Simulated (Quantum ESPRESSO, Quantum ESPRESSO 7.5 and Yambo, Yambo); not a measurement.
**OsBrCl (1T monolayer (Janus)): G0W0 with Yambo, start to end**

Aim: the G0W0 gap of OsBrCl (1T monolayer (Janus)) on PBE with spin-orbit coupling, step by step.

Calculated with Quantum ESPRESSO 7.5 and Yambo 5.3.0; PBE and many-body steps on it, plane waves.

## Step 1: Set-up

The cell holds 3 atoms: 1 Os, 1 Cl and 1 Br. Cell: a = 3.748 Å, b = 3.748 Å, c = 15.000 Å, α = 90.0°, β = 90.0°, γ = 120.0°. Vacuum lies along c.

As a file:

```cif
data_structure
_symmetry_space_group_name_H-M 'P 1'
_symmetry_Int_Tables_number 1
_cell_length_a 3.7483
_cell_length_b 3.7483
_cell_length_c 15.0000
_cell_angle_alpha 90.000
_cell_angle_beta 90.000
_cell_angle_gamma 120.000
_cell_volume 182.51
loop_
_atom_site_label
_atom_site_type_symbol
_atom_site_fract_x
_atom_site_fract_y
_atom_site_fract_z
_atom_site_occupancy
Os1 Os 0.00000 0.00000 0.50124 1
Cl2 Cl 0.33333 0.66667 0.58013 1
Br3 Br 0.66667 0.33333 0.41862 1
```

The structure was relaxed with PBE. The runs that relaxed it are not among those shown.

## Step 2: Ground state

This step: Quantum ESPRESSO 7.5; DFT, PBE with spin-orbit coupling, plane waves, norm-conserving pseudopotentials.

The ground-state density comes first.

Contents of pw.in:

```
&control
  calculation = 'scf'
  prefix = 'x'
  outdir = 'o'
  pseudo_dir = 'pseudo'
/
&system
  ibrav = 0
  nat = 3
  ntyp = 3
  ecutwfc = 76.0
  nbnd = 50
  force_symmorphic = .true.
  noncolin = .true.
  lspinorb = .true.
/
&electrons
  conv_thr = 1e-10
  electron_maxstep = 80
  mixing_beta = 0.5
/
ATOMIC_SPECIES
  Os 190.23 Os.upf
  Cl 35.45 Cl.upf
  Br 79.904 Br.upf
CELL_PARAMETERS angstrom
  3.7482844568 -0.0000000002 0.0000000000
  -1.8741422282 3.2461095603 0.0000000000
  0.0000000000 0.0000000000 15.0000000000
ATOMIC_POSITIONS crystal
  Os 0.0000000000 0.0000000000 0.5012446120
  Cl 0.3333333333 0.6666666667 0.5801311810
  Br 0.6666666667 0.3333333333 0.4186242070
K_POINTS automatic
  9 9 1 0 0 0
```

Launch:

```sh
OMP_NUM_THREADS=1 mpirun -n 4 pw.x -nk 4 -in pw.in > pw.out
```

Log:

```text
Program PWSCF v.7.5 starts

     This program is part of the open-source Quantum ESPRESSO suite
     for quantum simulation of materials; please cite
         "P. Giannozzi et al., J. Phys.:Condens. Matter 21 395502 (2009);
         "P. Giannozzi et al., J. Phys.:Condens. Matter 29 465901 (2017);
         "P. Giannozzi et al., J. Chem. Phys. 152 154105 (2020);
     in publications or presentations arising from this work. More details at
     Message from routine setup:
     using ibrav=0 with symmetry is DISCOURAGED, use correct ibrav instead

     G-vector sticks info

     bravais-lattice index     =            0
     lattice parameter (alat)  =       7.0832  a.u.
     unit-cell volume          =    1231.6394 (a.u.)^3
     number of atoms/cell      =            3
     number of atomic types    =            3
     number of electrons       =        40.00
     number of Kohn-Sham states=           50
     kinetic-energy cutoff     =      76.0000  Ry
     charge density cutoff     =     304.0000  Ry
     scf convergence threshold =      1.0E-10
     mixing beta               =       0.5000
     number of iterations used =            8  plain     mixing
     Exchange-correlation= PBE
                           (   1   4   3   4   0   0   0)
     Non magnetic calculation with spin-orbit

     celldm(1)=   7.083231  celldm(2)=   0.000000  celldm(3)=   0.000000
     celldm(4)=   0.000000  celldm(5)=   0.000000  celldm(6)=   0.000000

     crystal axes: (cart. coord. in units of alat)
               a(1) = (   1.000000  -0.000000   0.000000 )
               a(2) = (  -0.500000   0.866025   0.000000 )
               a(3) = (   0.000000   0.000000   4.001831 )

     reciprocal axes: (cart. coord. in units 2 pi/alat)
               b(1) = (  1.000000  0.577350 -0.000000 )
               b(2) = (  0.000000  1.154701 -0.000000 )
               b(3) = ( -0.000000 -0.000000  0.249886 )
     Pseudo is Norm-conserving + core correction, Zval = 16.0
     Generated using ONCVPSP code by D. R. Hamann
     Using radial grid of 1344 points, 14 beta functions with:
     Pseudo is Norm-conserving + core correction, Zval =  7.0
     Generated using ONCVPSP code by D. R. Hamann
     Using radial grid of 1028 points, 10 beta functions with:
     Pseudo is Norm-conserving + core correction, Zval = 17.0
     Generated using ONCVPSP code by D. R. Hamann
     Using radial grid of 1110 points, 10 beta functions with:
     Os               16.00   190.23000     Os( 1.00)
     Cl                7.00    35.45000     Cl( 1.00)
     Br               17.00    79.90400     Br( 1.00)

      6 Sym. Ops. (no inversion) found

   Cartesian axes

     site n.     atom                  positions (alat units)
         1        Os     tau(   1) = (   0.0000000   0.0000000   2.0058961  )
         2        Cl     tau(   2) = (  -0.0000000   0.5773503   2.3215868  )
         3        Br     tau(   3) = (   0.5000000   0.2886751   1.6752632  )

     number of k points=    12
                       cart. coord. in units 2pi/alat
        k(    1) = (   0.0000000   0.0000000   0.0000000), wk =   0.0123457
        k(    2) = (   0.0000000   0.1283001   0.0000000), wk =   0.0740741
        k(    3) = (   0.0000000   0.2566001   0.0000000), wk =   0.0740741
        k(    4) = (   0.0000000   0.3849002   0.0000000), wk =   0.0740741
        k(    5) = (   0.0000000   0.5132002   0.0000000), wk =   0.0740741
        k(    6) = (   0.1111111   0.1924501   0.0000000), wk =   0.0740741
        k(    7) = (   0.1111111   0.3207501   0.0000000), wk =   0.1481481
        k(    8) = (   0.1111111   0.4490502   0.0000000), wk =   0.1481481
        k(    9) = (   0.1111111   0.5773503   0.0000000), wk =   0.0740741
        k(   10) = (   0.2222222   0.3849002   0.0000000), wk =   0.0740741
        k(   11) = (   0.2222222   0.5132002   0.0000000), wk =   0.1481481
        k(   12) = (   0.3333333   0.5773503   0.0000000), wk =   0.0246914

     Dense  grid:   110305 G-vectors     FFT dimensions: (  40,  40, 160)

     Initial potential from superposition of free atoms

     starting charge      39.9998, renormalised to      40.0000
     Starting wfcs are   46 randomized atomic wfcs +    4 random wfcs

     per-process dynamical memory:   216.6 Mb

     Self-consistent Calculation

     iteration #  1     ecut=    76.00 Ry     beta= 0.50

     Threshold (ethr) on eigenvalues was too large:
     Diagonalizing with lowered threshold

     total energy              =    -506.10390001 Ry
     estimated scf accuracy    <       0.20779155 Ry

     iteration #  2     ecut=    76.00 Ry     beta= 0.50

     total energy              =    -506.14711234 Ry
     estimated scf accuracy    <       0.24387158 Ry

     iteration #  3     ecut=    76.00 Ry     beta= 0.50

     total energy              =    -506.18393989 Ry
     estimated scf accuracy    <       0.01089406 Ry

     iteration #  4     ecut=    76.00 Ry     beta= 0.50

     total energy              =    -506.18569449 Ry
     estimated scf accuracy    <       0.00827908 Ry

     iteration #  5     ecut=    76.00 Ry     beta= 0.50

     total energy              =    -506.18672924 Ry
     estimated scf accuracy    <       0.00051781 Ry

     iteration #  6     ecut=    76.00 Ry     beta= 0.50

     total energy              =    -506.18679901 Ry
     estimated scf accuracy    <       0.00002122 Ry

     iteration #  7     ecut=    76.00 Ry     beta= 0.50

     total energy              =    -506.18680559 Ry
     estimated scf accuracy    <       0.00000918 Ry

     iteration #  8     ecut=    76.00 Ry     beta= 0.50

     total energy              =    -506.18680762 Ry
     estimated scf accuracy    <       0.00000028 Ry

     iteration #  9     ecut=    76.00 Ry     beta= 0.50

     total energy              =    -506.18680762 Ry
     estimated scf accuracy    <       0.00000011 Ry

     iteration # 10     ecut=    76.00 Ry     beta= 0.50

     total energy              =    -506.18680765 Ry
     estimated scf accuracy    <          2.1E-09 Ry

     iteration # 11     ecut=    76.00 Ry     beta= 0.50

     total energy              =    -506.18680765 Ry
     estimated scf accuracy    <          2.9E-10 Ry

     iteration # 12     ecut=    76.00 Ry     beta= 0.50

     End of self-consistent calculation

          k = 0.0000 0.0000 0.0000 ( 13699 PWs)   bands (ev):

   -84.1677 -84.1677 -62.4438 -62.4438 -62.3676 -62.3676 -61.3742 -61.3742
   -61.3098 -61.3098 -61.2763 -61.2763 -52.6097 -52.6097 -40.5376 -40.5376
   -40.4305 -40.4305 -16.7748 -16.7748 -15.4920 -15.4920  -5.7597  -5.7597
    -5.4632  -5.4632  -5.4539  -5.4539  -3.0012  -3.0012  -2.6429  -2.6429
    -2.5269  -2.5269  -0.5800  -0.5800  -0.4395  -0.4395   0.7238   0.7238
     3.1524   3.1524   3.3459   3.3459   3.8844   3.8844   5.0077   5.0077
     5.2922   5.2922

          k = 0.0000 0.1283 0.0000 ( 13761 PWs)   bands (ev):

   -84.1677 -84.1677 -62.4438 -62.4438 -62.3676 -62.3676 -61.3742 -61.3741
   -61.3098 -61.3098 -61.2763 -61.2763 -52.6103 -52.6100 -40.5409 -40.5409
   -40.4314 -40.4306 -16.6854 -16.6819 -15.5136 -15.5134  -5.7009  -5.6924
    -5.5110  -5.5107  -5.3879  -5.3854  -3.4045  -3.3566  -2.9282  -2.9016
[...]
5.7224   5.7300

          k = 0.0000 0.2566 0.0000 ( 13765 PWs)   bands (ev):

[...]
-61.3098 -61.3098 -61.2763 -61.2763 -52.6117 -52.6112 -40.5494 -40.5493
   -40.4326 -40.4314 -16.4428 -16.4375 -15.5704 -15.5696  -5.7366  -5.7122
    -5.5170  -5.4713  -5.2047  -5.2001  -4.2315  -4.1490  -3.3930  -3.3828
    -2.5292  -2.4398  -0.3470  -0.3409   0.1462   0.1525   1.0275   1.0722
     2.2769   2.3112   2.9244   2.9556   5.0534   5.0826   5.6033   5.6061
     6.1519   6.1617

          k = 0.0000 0.3849 0.0000 ( 13795 PWs)   bands (ev):

     [... further k-points ...]

     highest occupied, lowest unoccupied level (ev):     1.0722    2.2769

!    total energy              =    -506.18680765 Ry
     estimated scf accuracy    <          2.0E-11 Ry

     The total energy is the sum of the following terms:
     one-electron contribution =   -1498.53733124 Ry
     hartree contribution      =     742.29951650 Ry
     xc contribution           =     -94.93645068 Ry
     ewald contribution        =     344.98745776 Ry

     convergence has been achieved in  12 iterations

     XML data file, charge density, pseudopotentials, collected wavefunctions

=------------------------------------------------------------------------------=
   JOB DONE.
=------------------------------------------------------------------------------=
```

Run time: 1.8 min. Hardware: 4 MPI ranks of Arm Neoverse V1, shared host; peak memory 1.6 GiB; 7.3 min of CPU time.

This step gave:

```
total energy               : -6887.0224 eV
gap                        : 1.205 eV
k of the valence top       : 0, 0.2222, 0
k of the conduction bottom : 0, 0.2222, 0
least direct gap           : 1.205 eV
```

The gap is direct, at (0.000, 0.222, 0.000).

## Step 3: Bands along the symmetry lines

Levels along a band path, at the cheap level, show where the edges lie and whether the meshes to come will hold them.

Contents of pw.in:

```
&control
  calculation = 'bands'
  prefix = 'x'
  outdir = 'o'
  pseudo_dir = 'pseudo'
/
&system
  ibrav = 0
  nat = 3
  ntyp = 3
  ecutwfc = 76.0
  nbnd = 52
  force_symmorphic = .true.
  noncolin = .true.
  lspinorb = .true.
/
&electrons
  conv_thr = 1e-9
  electron_maxstep = 80
  diago_full_acc = .true.
  diago_thr_init = 5e-6
/
ATOMIC_SPECIES
  Os 190.23 Os.upf
  Cl 35.45 Cl.upf
  Br 79.904 Br.upf
CELL_PARAMETERS angstrom
  3.7482844568 -0.0000000002 0.0000000000
  -1.8741422282 3.2461095603 0.0000000000
  0.0000000000 0.0000000000 15.0000000000
ATOMIC_POSITIONS crystal
  Os 0.0000000000 0.0000000000 0.5012446120
  Cl 0.3333333333 0.6666666667 0.5801311810
  Br 0.6666666667 0.3333333333 0.4186242070
K_POINTS crystal
  25
  0.00000000 0.00000000 0.00000000 1
  0.06250000 0.00000000 0.00000000 1
  0.12500000 0.00000000 0.00000000 1
  0.18750000 0.00000000 0.00000000 1
  0.25000000 0.00000000 0.00000000 1
  0.31250000 0.00000000 0.00000000 1
  0.37500000 0.00000000 0.00000000 1
  0.43750000 0.00000000 0.00000000 1
  0.50000000 0.00000000 0.00000000 1
  0.47916667 0.04166667 0.00000000 1
  0.45833333 0.08333333 0.00000000 1
  0.43750000 0.12500000 0.00000000 1
  0.41666666 0.16666666 0.00000000 1
  0.39583333 0.20833333 0.00000000 1
  0.37500000 0.25000000 0.00000000 1
  0.35416666 0.29166666 0.00000000 1
  0.33333333 0.33333333 0.00000000 1
  0.29166666 0.29166666 0.00000000 1
  0.25000000 0.25000000 0.00000000 1
  0.20833333 0.20833333 0.00000000 1
  0.16666666 0.16666666 0.00000000 1
  0.12500000 0.12500000 0.00000000 1
  0.08333333 0.08333333 0.00000000 1
  0.04166667 0.04166667 0.00000000 1
  0.00000000 0.00000000 0.00000000 1
```

Log:

```text
[banner, memory and clock lines left out]
Program PWSCF v.7.5 starts

     Atomic positions and unit cell read from directory:
     o/x.save/

     Message from routine setup:
     using ibrav=0 with symmetry is DISCOURAGED, use correct ibrav instead

     G-vector sticks info

     bravais-lattice index     =            0
     lattice parameter (alat)  =       7.0832  a.u.
     unit-cell volume          =    1231.6394 (a.u.)^3
     number of atoms/cell      =            3
     number of atomic types    =            3
     number of electrons       =        40.00
     number of Kohn-Sham states=           52
     kinetic-energy cutoff     =      76.0000  Ry
     charge density cutoff     =     304.0000  Ry
     Exchange-correlation= PBE
                           (   1   4   3   4   0   0   0)
     Non magnetic calculation with spin-orbit

     celldm(1)=   7.083231  celldm(2)=   0.000000  celldm(3)=   0.000000
     celldm(4)=   0.000000  celldm(5)=   0.000000  celldm(6)=   0.000000

     crystal axes: (cart. coord. in units of alat)
               a(1) = (   1.000000  -0.000000   0.000000 )
               a(2) = (  -0.500000   0.866025   0.000000 )
               a(3) = (   0.000000   0.000000   4.001831 )

     reciprocal axes: (cart. coord. in units 2 pi/alat)
               b(1) = (  1.000000  0.577350 -0.000000 )
               b(2) = (  0.000000  1.154701 -0.000000 )
               b(3) = ( -0.000000 -0.000000  0.249886 )
     Pseudo is Norm-conserving + core correction, Zval = 16.0
     Generated using ONCVPSP code by D. R. Hamann
     Using radial grid of 1344 points, 14 beta functions with:
     Pseudo is Norm-conserving + core correction, Zval =  7.0
     Generated using ONCVPSP code by D. R. Hamann
     Using radial grid of 1028 points, 10 beta functions with:
     Pseudo is Norm-conserving + core correction, Zval = 17.0
     Generated using ONCVPSP code by D. R. Hamann
     Using radial grid of 1110 points, 10 beta functions with:
     Os               16.00   190.23000     Os( 1.00)
     Cl                7.00    35.45000     Cl( 1.00)
     Br               17.00    79.90400     Br( 1.00)

      6 Sym. Ops. (no inversion) found

   Cartesian axes

     site n.     atom                  positions (alat units)
         1        Os     tau(   1) = (   0.0000000   0.0000000   2.0058961  )
         2        Cl     tau(   2) = (  -0.0000000   0.5773503   2.3215868  )
         3        Br     tau(   3) = (   0.5000000   0.2886751   1.6752632  )

     number of k points=    25
                       cart. coord. in units 2pi/alat
        k(    1) = (   0.0000000   0.0000000   0.0000000), wk =   0.0400000
        k(    2) = (   0.0625000   0.0360844   0.0000000), wk =   0.0400000
        k(    3) = (   0.1250000   0.0721688   0.0000000), wk =   0.0400000
[...]
[... 13 further rows ...]
        k(   24) = (   0.0416667   0.0721688   0.0000000), wk =   0.0400000
        k(   25) = (   0.0000000   0.0000000   0.0000000), wk =   0.0400000

     Dense  grid:   110305 G-vectors     FFT dimensions: (  40,  40, 160)

     The potential is recalculated from file :
     o/x.save/charge-density

     Starting wfcs are   46 randomized atomic wfcs +    6 random wfcs

     Band Structure Calculation

     End of band structure calculation

          k = 0.0000 0.0000 0.0000 ( 13699 PWs)   bands (ev):

   -84.1678 -84.1678 -62.4438 -62.4438 -62.3676 -62.3676 -61.3741 -61.3741
   -61.3098 -61.3098 -61.2763 -61.2763 -52.6097 -52.6097 -40.5376 -40.5376
   -40.4306 -40.4306 -16.7748 -16.7748 -15.4920 -15.4920  -5.7597  -5.7597
[...]
5.2922   5.2922   5.5451   5.5451

          k = 0.0625 0.0361 0.0000 ( 13725 PWs)   bands (ev):

[...]
5.4140   5.4343   5.6011   5.6059

          k = 0.1250 0.0722 0.0000 ( 13769 PWs)   bands (ev):

[...]
5.7685   5.7772   5.8718   5.9099

[...]
k = 0.0417 0.0722 0.0000 ( 13733 PWs)   bands (ev):

[...]
5.4659   5.4936   5.6200   5.6255

          k = 0.0000 0.0000 0.0000 ( 13699 PWs)   bands (ev):

[...]
-2.5269  -2.5269  -0.5800  -0.5800  -0.4396  -0.4396   0.7237   0.7237
     3.1524   3.1524   3.3459   3.3459   3.8844   3.8844   5.0077   5.0077
     5.2922   5.2922   5.5451   5.5451

     XML data file, pseudopotentials, collected wavefunctions
```

The job ended after 72 s (4 MPI ranks; peak memory 0.98 GiB; 4.8 min of CPU time).

Numbers from this step:

| Property | Result |
| --- | --- |
| gap | 1.212 eV |
| k of the valence top | 0.125, 0.125, 0 |
| k of the conduction bottom | 0.25, 0, 0 |
| least direct gap | 1.218 eV |

The gap is 1.212 eV, +0.007 eV from the run before at this level.

The electronic bands at the labelled points (eV, zero at the top of the highest filled band):

| point | band 37 | band 38 | band 39 | band 40 | band 41 | band 42 | band 43 | band 44 |
| --- | --- | --- | --- | --- | --- | --- | --- | --- |
| Γ | -1.51 | -1.51 | -0.34 | -0.34 | 2.09 | 2.09 | 2.28 | 2.28 |
| halfway | -0.85 | -0.85 | -0.04 | -0.01 | 1.21 | 1.24 | 1.84 | 1.88 |
| M | -0.88 | -0.88 | -0.44 | -0.44 | 1.98 | 1.98 | 2.18 | 2.18 |
| halfway | -0.87 | -0.79 | -0.37 | -0.28 | 1.64 | 1.73 | 1.94 | 2.01 |
| K | -0.73 | -0.61 | -0.20 | -0.07 | 1.48 | 1.62 | 1.74 | 1.82 |
| halfway | -0.93 | -0.81 | -0.13 | -0.09 | 1.36 | 1.42 | 1.50 | 1.52 |
| Γ | -1.51 | -1.51 | -0.34 | -0.34 | 2.09 | 2.09 | 2.28 | 2.28 |

[end of part 1 of 3]

[Paths, hosts, dates, memory and timing lines, banners, echoed tables and standing remarks are left out of the program output.]

[Logs are printed without paths, hosts, clocks, repeated set-up lines and the standing remarks that a program may print on its own settings, such as how far it seeks lower states.]

[Runs of the session that timed out or met a known fault of the program may be left out.]

[Hosts, paths, dates, database ids (printed as entryN), source tags and the programs' standing remarks are cut or masked in the printed files.]
